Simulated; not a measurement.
# Simulated STM of Fe monolayer on Ni(111), started antiferromagnetic, part 3 of 3

Wanted: filled- and empty-state images of Fe monolayer on Ni(111), started antiferromagnetic.

Plane-wave DFT, PBE, built-in PAW (the session's first sound run).

So far. Step 2 (Relaxation): The work function of the upper face is 4.98 eV.

In doubt: warnings of the run leave room for a lower electronic state, so energies may not be the lowest and differences between runs may mislead.

## Step 3: Band densities for the images (continued)

Level of this step: plane-wave DFT, PBE, built-in PAW; Tersoff-Hamann images.

Band density in the ca plane at fractional y = 0.000, with atoms of Ni and Fe within 0.2 Å of it.

Ten steps, logarithmic in the rise over the least value, from '0' (0.0 Å⁻³) to '9' (3.5 Å⁻³), each cell a mean:
```
00000037862000000000001367410000000000000000
11111013431011110011101233210000000000000000
12231000100023310023210111110000000000000000
12221000100023210023210011110000000000000000
11111013431011110011100134210000000000000000
00000037862000000000000367521000000000000000
00000038973000000000001378521000000000000000
01110025652001100001100255421000000000000000
11221001210012210012210122210000000000000000
12331000000023210023310011110000000000000000
11221002210012210012210111110000000000000000
01110025652000100001000245310000000000000000
00000138973000000000001378520000000000000000
```
Columns run along c (16.0 Å, from fractional 0.30 to 0.94 of the cell), rows up along a (5.0 Å). Atoms in or near the plane, at fractional coordinates: Ni at (0.42, 0.00), Ni at (0.42, 0.50), Fe at (0.66, 0.00), Fe at (0.66, 0.50).

By hand: a state at energy E under a flat barrier decays with κ = 0.512 √(barrier in eV) Å⁻¹. For the window at +0.2 V the mean barrier is 4.98 − (+0.10) = 4.88 eV, so κ = 1.13 Å⁻¹ for states at the zone centre; the fit gives 1.14 Å⁻¹. The two agree.

Over the biases and setpoints the corrugation runs from 0.0068 to 0.23 Å.

## Step 4: The same run with other settings

A run with a changed input: it repeats the earlier run that gave the images with kpoints.mp_grid.grid from [18, 30, 1] to [4, 7, 1]; its output block differs too.

input.yaml reads:

```yaml
crystal:
  lattice:
    - [4.9780317395, 0.0, 0.0]
    - [1.2445079349, 2.1555509736, 0.0]
    - [0.0, 0.0, 25.1290917902]
  atoms:
    - { symbol: Ni, position: [0.33333333, 0.66666667, 0.3382533707], spin: 0.7 }
    - { symbol: Ni, position: [0.83333333, 0.66666667, 0.3382533707], spin: 0.7 }
    - { symbol: Ni, position: [0.0, 0.0, 0.4191266853], spin: 0.7 }
    - { symbol: Ni, position: [0.5, 0.0, 0.4191266853], spin: 0.7 }
    - { symbol: Ni, position: [0.1666465983, 0.3335981841, 0.4998806899], spin: 0.7 }
    - { symbol: Ni, position: [0.6662668512, 0.3341216844, 0.4996798479], spin: 0.7 }
    - { symbol: Ni, position: [0.3304504801, 0.6698377775, 0.5817695616], spin: 0.7 }
    - { symbol: Ni, position: [0.8309555732, 0.6693775587, 0.5814577912], spin: 0.7 }
    - { symbol: Fe, position: [-0.0020113992, 0.0021294158, 0.6614647527], spin: 3.0 }
    - { symbol: Fe, position: [0.4976988166, 0.0027600929, 0.6623885927], spin: -3.0 }
magnetization:
  spin_polarized: true
kpoints:
  mp_grid: { grid: [4, 7, 1] }
hamiltonian:
  xc: pbe
scf:
  occupations: { method: fermi_dirac, width: 0.05 }
  convergence: { dr2_threshold: 1.0e-09 }
  n_extra_bands: 22
efield:
  axis: 3
  dipole_correction: true
  ramp_position: 0.97
  ramp_width: 0.06
output:
  band_densities: [{ e_range: [-0.7, 0] }, { e_range: [0, 0.7] }]
  write_potential: true
  write_density: true
  volumetric_format: npy
```

Run with:

```
> dft run input.yaml --threads 4 --pin off --max-ram 12288MiB --backend cpu --events-out ev --progress --plain --runs-dir out
```

Numbers of over 12 decimals in the logs are rounded to 6 here.

Output:

```text
[...]
Crystal: 10 atoms, lattice volume = 269.645 Å³
Basis set: ecut = 420 eV, 5193 PW (Γ)
Bands: 110, of which v1, the nominal top of the filled ones, is band 88 counted from 1 (87 counted from 0)
Symmetry: 1 space group operations
k-points: 15 of 28 (time reversal used)
[...]
Starting moments: Σ|m| = 11.6 μB on 10 of 10 sites
[...]
SCF iter   1: F=—  HF=-55667.956647 eV  |F-HF|=—  |Δ(HF+E_count)|=         —  Δρ=3.48e-2 (↑1.95e-2 ↓3.48e-2)  dr2=8.41e0  dr2_m=7.21e-1  M=5.964 μB ∫|m|=11.919 μB  β_m=1.00  ethr=3.10e-3  p=0.000 e·Å  D=2.39e-7 V/Å  ΔV_dip=-0.00 eV  dr2_dipole=4.70e-3  V_vac-E_F(+/−)=7.31/7.31 eV  ⟨swp⟩=8.4  Hψ=15224  notcnv=0  defer=136
[...]
SCF iter  23: F=-55675.525085 eV  HF=-55675.525085 eV  |F-HF|=5.75e-10  |Δ(HF+E_count)|=  8.73e-11  Δρ=1.46e-7 (↑4.38e-8 ↓1.46e-7)  dr2=2.18e-10  dr2_m=1.03e-11  M=4.838 μB ∫|m|=10.589 μB  ethr=1.00e-12  p=0.005 e·Å  D=3.35e-3 V/Å  ΔV_dip=-0.08 eV  dr2_dipole=7.87e-11  V_vac-E_F(+/−)=4.97/5.06 eV  ⟨swp⟩=10.9  Hψ=11886  notcnv=0
SCF 1 converged in 23 iterations: F = -55675.525085 eV  dr2 = 2.18e-10
[...]
SCF converged after 23 iterations
Magnetization: 4.8382 μB (90.4191 up, 85.5809 down)
Absolute magnetization: 10.5944 μB (∫|ρ↑−ρ↓|, with the PAW one-centre terms)
[...]
Per-site moments (μB) at R_I (Å): [(0.743562, 1.026719), (0.740903, 1.026719), (0.745593, 1.024423), (0.744201, 1.023606), (0.685959, 1.025573), (0.630477, 1.023606), (0.298006, 1.015870), (0.466461, 1.019478), (2.444234, 1.015870), (-2.379582, 1.024780)]
Free energy (F): -55675.525085 eV
[...]
Internal energy: -55675.373901 eV  (E = F + TS)
E sigma→0 (E₀):  -55675.449493 eV
Entropy (-TS):   -0.151185 eV (-15.118 meV/atom)
Fermi energy:    4.564898 eV
Dipole field:    D = 0.003358 V/Å  (p = 0.005003 e·Å, saw-weighted, corrected)
Work function:   Φ+ = 4.9709 eV   Φ− = 5.0553 eV
[...]
--- Band table (eV; the first three rows and the last of 30) ---
  k-point 0 ↑: bands = [... 84 lower, 3.8808, 3.9127, 3.9267, 3.9398, 4.0121, 4.0723, 4.2158, 4.4166, ... 18 higher]
  k-point 1 ↑: bands = [... 84 lower, 3.7028, 3.8277, 3.8742, 3.9187, 3.9713, 4.0950, 4.5718, 4.7075, ... 18 higher]
  k-point 2 ↑: bands = [... 84 lower, 3.8328, 3.8765, 3.9069, 3.9629, 4.2875, 4.3609, 4.7999, 4.9681, ... 18 higher]
  k-point 14 ↓: bands = [... 84 lower, 4.6407, 4.7132, 4.7509, 4.7917, 5.0301, 5.1924, 5.3279, 5.7709, ... 18 higher]
--- Band densities, each state counted as filled ---
  window                                       electrons  max residual (eV)  cut levels
  e_range: [-0.7, 0]                 5.035714 + 8.142857             2.7e-6           0
  e_range: [0, 0.7]                  2.821429 + 7.285714             4.7e-4           0
```

The job ended after 92 s (4 threads of Arm Neoverse V1, shared host; peak memory 1.5 GiB).

```csv
quantity,this run,earlier run,difference
"work function, upper face (eV)",4.971,4.979,-0.0083
"work function, lower face (eV)",5.055,5.056,-8.5e-4
dipole along the normal (e·Å),0.005003,0.004563,4.4e-4
total moment (μB),4.838,4.840,-0.0018
decay constant at -0.7 V (Å⁻¹),1.214,1.208,0.0054
"corrugation at -0.7 V, setpoint from 2.5 Å (Å)",0.05030,0.04774,0.0026
"corrugation at -0.7 V, setpoint from 2.5 Å, polarised tip (Å)",0.07366,0.08946,-0.016
decay constant at +0.7 V (Å⁻¹),1.127,1.133,-0.0063
"corrugation at +0.7 V, setpoint from 2.5 Å (Å)",0.08148,0.1111,-0.030
```

What moves beyond 0.01 in its unit (for the dipole 0.5 % and 5e-5 e·Å, for corrugations under 0.1 Å a tenth of their size): dipole along the normal (+0.00044 e·Å), corrugation at +0.7 V, setpoint from 2.5 Å (-0.0296 Å) and corrugation at -0.7 V, setpoint from 2.5 Å, polarised tip (-0.0158 Å).

The change shows in the results, which are not taken further.

## Step 5: The same run with other settings: basis.xc_grid = 2

Another changed input: it repeats the earlier run that gave the images with basis.xc_grid to 2; its output block differs too.

Edit input.yaml of step 4 so:

```diff
@@ -19,3 +19,3 @@
 kpoints:
-  mp_grid: { grid: [4, 7, 1] }
+  mp_grid: { grid: [18, 30, 1] }
 hamiltonian:
@@ -36 +36,3 @@
   volumetric_format: npy
+basis:
+  xc_grid: 2
```

Output:

```text
[...]
Crystal: 10 atoms, lattice volume = 269.645 Å³
Basis set: ecut = 420 eV, 5193 PW (Γ), exchange–correlation on 72×36×360 points (8 copies of the dense FFT grid, shifted against one another)
Bands: 110, of which v1, the nominal top of the filled ones, is band 88 counted from 1 (87 counted from 0)
Symmetry: 1 space group operations
k-points: 272 of 540 (time reversal used)
[...]
Starting moments: Σ|m| = 11.6 μB on 10 of 10 sites
[...]
SCF iter   1: F=—  HF=-55667.922430 eV  |F-HF|=—  |Δ(HF+E_count)|=         —  Δρ=3.33e-2 (↑1.93e-2 ↓3.33e-2)  dr2=8.43e0  dr2_m=6.00e-1  M=5.779 μB ∫|m|=11.759 μB  β_m=1.00  ethr=3.10e-3  p=0.000 e·Å  D=2.39e-7 V/Å  ΔV_dip=-0.00 eV  dr2_dipole=2.52e-5  V_vac-E_F(+/−)=7.30/7.30 eV  ⟨swp⟩=8.4  Hψ=277478  notcnv=0  defer=2500
[...]
SCF iter  23: F=-55675.548928 eV  HF=-55675.548928 eV  |F-HF|=3.49e-10  |Δ(HF+E_count)|=  5.82e-11  Δρ=1.89e-7 (↑1.16e-7 ↓1.89e-7)  dr2=5.42e-10  dr2_m=8.80e-12  M=4.840 μB ∫|m|=10.527 μB  ethr=1.00e-12  p=0.005 e·Å  D=3.05e-3 V/Å  ΔV_dip=-0.08 eV  dr2_dipole=1.79e-10  V_vac-E_F(+/−)=4.98/5.06 eV  ⟨swp⟩=11.4  Hψ=224320  notcnv=0
SCF 1 converged in 23 iterations: F = -55675.548928 eV  dr2 = 5.42e-10
[...]
SCF converged after 23 iterations
Magnetization: 4.8400 μB (90.4200 up, 85.5800 down)
Absolute magnetization: 10.5326 μB (∫|ρ↑−ρ↓|, with the PAW one-centre terms)
[...]
Per-site moments (μB) at R_I (Å): [(0.733137, 1.026719), (0.726423, 1.026719), (0.727575, 1.024423), (0.727893, 1.023606), (0.661239, 1.025573), (0.612188, 1.023606), (0.331953, 1.015870), (0.482873, 1.019478), (2.460228, 1.015870), (-2.341074, 1.024780)]
Free energy (F): -55675.548928 eV
[...]
Internal energy: -55675.401234 eV  (E = F + TS)
E sigma→0 (E₀):  -55675.475081 eV
Entropy (-TS):   -0.147694 eV (-14.769 meV/atom)
Fermi energy:    4.556007 eV
Dipole field:    D = 0.003070 V/Å  (p = 0.004574 e·Å, saw-weighted, corrected)
Work function:   Φ+ = 4.9792 eV   Φ− = 5.0563 eV
[...]
--- Band table (eV; the first three rows and the last of 544) ---
  k-point 0 ↑: bands = [... 84 lower, 3.8834, 3.9259, 3.9325, 3.9436, 4.0471, 4.1119, 4.1820, 4.4206, ... 18 higher]
  k-point 1 ↑: bands = [... 84 lower, 3.8754, 3.8825, 3.9187, 3.9968, 4.0407, 4.0716, 4.1282, 4.5212, ... 18 higher]
  k-point 2 ↑: bands = [... 84 lower, 3.8301, 3.8372, 3.9077, 3.9318, 3.9973, 4.0487, 4.2365, 4.6507, ... 18 higher]
  k-point 271 ↓: bands = [... 84 lower, 4.6768, 4.7905, 4.8217, 4.8616, 5.0873, 5.4701, 6.1262, 6.2169, ... 18 higher]
--- Band densities, each state counted as filled ---
  window                                       electrons  max residual (eV)  cut levels
  e_range: [-0.7, 0]                 5.255556 + 8.240741             4.4e-6           0
  e_range: [0, 0.7]                  2.814815 + 6.946296             4.9e-4           0
```

The job ended after 27 min (4 threads; peak memory 8.8 GiB).

This step gave:

* dipole along the normal: 0.004574 e·Å
* decay constant at +0.7 V: 1.132 Å⁻¹
* step between the vacuum levels: -0.07714 eV

Tip height over the top atom over a1 and a2. Constant current at the density 1.026e-03 e/Å^3, sample bias -0.7 V.

Ten even steps from '_' (2.475 Å) to '@' (2.523 Å):
```
..__....::--++**%%@@@@@@@@%%##++--::
..__....::--++**%%@@@@@@@@%%##++--::
..__....::--++**##%%@@@@@@%%##++--::
..__....::--++**##%%@@@@@@%%##++--::
..____..::--++**##%%@@@@@@%%##++--::
..____..::--++**##%%@@@@@@%%##++==::
..____..::--++**##%%@@@@@@%%##++==::
..____..::--++**##%%%%@@%%%%##++==::
..____..::--++**##%%%%%%%%%%##++==::
..______::--++**##%%%%%%%%##**++--::
..______..--++**##%%%%%%%%##**++--::
..______..--++**##%%%%%%%%##**++--::
..______..--++**##%%%%%%%%##**++--::
..______..--++**##%%@@%%%%##**++--::
..____..::--++**%%%%@@@@%%##**++--::
..____..::--++**%%@@@@@@%%##**++--::
..____..::--++**%%@@@@@@@@%%**++--::
..__....::--++**%%@@@@@@@@%%**++--::
```
Columns: a1 from 0 to 0.944; rows upwards: a2 from 0 to 0.944.

Tip height over the top atom over a1 and a2. Constant current at the density 9.913e-04 e/Å^3, sample bias -0.7 V, tip polarisation 0.4 along the up spin.

Ten even steps from '_' (2.451 Å) to '@' (2.540 Å):
```
@@@@%%##++==--..____..::--++**##%%@@
@@@@%%##**++--::......::--==**##%%%%
%%%%%%##**++==--::....::--==++**##%%
##%%%%##****++==--::::::--==++****##
########****++++==--------==++++****
************++++++==========++++++**
++++++++++++++++++++++==++++++++++++
++++++++++++++++++++++++++++****++++
++============++++++**************++
++====--------==++++******######****
++==----::::----==++++**##########**
**++==--::::::::--==++**####%%%%%%##
##++==--::......::--++**####%%%%%%%%
%%**++--::....__..::==++**##%%@@@@%%
%%##**==--..______..--==**##%%@@@@@@
@@%%**++--::..____..::==++##%%@@@@@@
@@%%##**==::..______..--++**##%%@@@@
@@@@%%**++--::..____..::==++##%%@@@@
```
Columns: a1 from 0 to 0.944; rows upwards: a2 from 0 to 0.944.

Tip height over the top atom over a1 and a2. Constant current at the density 9.796e-04 e/Å^3, sample bias +0.7 V.

Ten even steps from '_' (2.46 Å) to '@' (2.57 Å):
```
........::--++##@@@@@@##++::..____..
..........--++##%%@@@@##++--..____..
..........::==**%%@@%%##++--..__....
..........::--++##%%%%##++--........
..........::--++**####**++--........
..........::--==******++==--........
........::::--==++**++++==::........
........::--====++++++==--::........
......::::--==++++++==--::....__....
......::--==++++**++==--::..____....
......::--==++******==--..______....
......::--==**####**++--..________..
......::--++**##%%##++--..________..
......::--++##%%%%%%**==::________..
......::--++##%%@@@@##++::________..
........::==##%%@@@@%%**--..______..
........::==**%%@@@@%%**==..______..
........::==**%%@@@@@@##==::______..
```
Columns: a1 from 0 to 0.944; rows upwards: a2 from 0 to 0.944.

Tip height over the top atom over a1 and a2. Constant current at the density 1.003e-03 e/Å^3, sample bias +0.7 V, tip polarisation 0.4 along the up spin.

Values in Å, 12 rows by 16 columns, each cell a mean:
```
2.37 2.38 2.40 2.44 2.49 2.55 2.59 2.62 2.63 2.62 2.59 2.54 2.48 2.42 2.39 2.37
2.37 2.38 2.40 2.44 2.49 2.54 2.58 2.62 2.63 2.62 2.59 2.54 2.48 2.43 2.39 2.37
2.37 2.38 2.40 2.44 2.48 2.53 2.57 2.60 2.62 2.61 2.58 2.54 2.49 2.43 2.39 2.37
2.37 2.38 2.41 2.44 2.48 2.53 2.57 2.59 2.61 2.60 2.57 2.53 2.49 2.43 2.39 2.37
2.37 2.38 2.41 2.45 2.49 2.53 2.56 2.59 2.60 2.59 2.56 2.52 2.48 2.43 2.39 2.37
2.37 2.38 2.41 2.45 2.50 2.54 2.57 2.59 2.59 2.58 2.55 2.51 2.47 2.43 2.39 2.37
2.37 2.38 2.41 2.46 2.51 2.55 2.58 2.60 2.59 2.57 2.54 2.50 2.46 2.42 2.39 2.37
2.37 2.38 2.41 2.46 2.51 2.56 2.59 2.60 2.60 2.58 2.54 2.50 2.45 2.41 2.39 2.37
2.37 2.38 2.41 2.46 2.52 2.57 2.60 2.62 2.61 2.59 2.55 2.50 2.45 2.41 2.38 2.37
2.37 2.38 2.41 2.46 2.52 2.57 2.61 2.62 2.62 2.60 2.56 2.50 2.45 2.41 2.38 2.37
2.37 2.38 2.41 2.45 2.51 2.56 2.61 2.63 2.63 2.61 2.57 2.51 2.46 2.41 2.38 2.37
2.37 2.38 2.40 2.45 2.50 2.56 2.60 2.63 2.63 2.62 2.58 2.53 2.47 2.41 2.38 2.37
```
Columns: a1 from 0 to 0.944; rows upwards: a2 from 0 to 0.944.

```csv
quantity,this run,earlier run,difference
"work function, upper face (eV)",4.979,4.979,-2.5e-5
"work function, lower face (eV)",5.056,5.056,1.6e-4
dipole along the normal (e·Å),0.004574,0.004563,1.1e-5
total moment (μB),4.840,4.840,1.6e-6
decay constant at -0.7 V (Å⁻¹),1.208,1.208,-8.3e-4
"corrugation at -0.7 V, setpoint from 2.5 Å (Å)",0.04775,0.04774,1.1e-5
"corrugation at -0.7 V, setpoint from 2.5 Å, polarised tip (Å)",0.08937,0.08946,-8.8e-5
decay constant at +0.7 V (Å⁻¹),1.132,1.133,-0.0013
"corrugation at +0.7 V, setpoint from 2.5 Å (Å)",0.1116,0.1111,4.9e-4
```

Nothing in the table moves by 0.01 in its unit (for the dipole 0.5 % and 5e-5 e·Å). The run took 23 SCF cycles against 24.

## Step 6: Outcome

```yaml
work_function: 4.98 eV
filled_states_sample_bias_minus_0p2_v_setpoint_the_mean_density_at_2p5_a: corrugation 0.14 Å, highest 1.2 Å off the nearest upper atom (Fe)
filled_states_sample_bias_minus_0p2_v_setpoint_the_mean_density_at_4_a: corrugation 0.054 Å, highest 1.3 Å off the nearest upper atom (Fe)
filled_states_sample_bias_minus_0p7_v_setpoint_the_mean_density_at_2p5_a: corrugation 0.048 Å, highest over Fe
filled_states_sample_bias_minus_0p7_v_setpoint_the_mean_density_at_4_a: corrugation 0.023 Å, highest over Fe
filled_states_sample_bias_minus_1p5_v_setpoint_the_mean_density_at_2p5_a: corrugation 0.026 Å, highest over Fe
filled_states_sample_bias_minus_1p5_v_setpoint_the_mean_density_at_4_a: corrugation 0.0093 Å, too flat to name a site
empty_states_sample_bias_plus_0p2_v_setpoint_the_mean_density_at_2p5_a: corrugation 0.23 Å, highest over Fe
empty_states_sample_bias_plus_0p2_v_setpoint_the_mean_density_at_4_a: corrugation 0.083 Å, highest over Fe
empty_states_sample_bias_plus_0p7_v_setpoint_the_mean_density_at_2p5_a: corrugation 0.11 Å, highest over Fe
empty_states_sample_bias_plus_0p7_v_setpoint_the_mean_density_at_4_a: corrugation 0.037 Å, highest over Fe
empty_states_sample_bias_plus_1p5_v_setpoint_the_mean_density_at_2p5_a: corrugation 0.069 Å, highest over Fe
empty_states_sample_bias_plus_1p5_v_setpoint_the_mean_density_at_4_a: corrugation 0.0068 Å, too flat to name a site
```

In words: The bright spots lie over a site between the upper atoms or, by bias and height, over Fe in the filled states and over Fe in the empty states, with corrugations from 0.0068 to 0.23 Å. Between 3 and 5 Å the density falls as exp(−2κz) with κ from 1.07 to 1.25 Å⁻¹, so the current drops by a factor of 8.5 to 12 per ångström. A spin-polarised tip changes the corrugation; over all biases run the largest change is from 0.11 to 0.27 Å. The Tersoff-Hamann model takes an s-wave tip and leaves out forces between tip and sample. Images nearer than 3 Å are at the edge of what it can describe. The in-plane cell was held at the value typed in, not relaxed. The program found another magnetic order that lies lower in at least one run, so the order shown is not the ground state. The program flags that a lower electronic or magnetic state may exist in some of these runs, so differences between them are in doubt.

[Logs are printed without paths, hosts, clocks, repeated set-up lines and the standing remarks that a program may print on its own settings, such as how far it seeks lower states.]

[Hosts, paths, dates, database ids (printed as entryN), source tags and the programs' standing remarks are cut or masked in the printed files.]
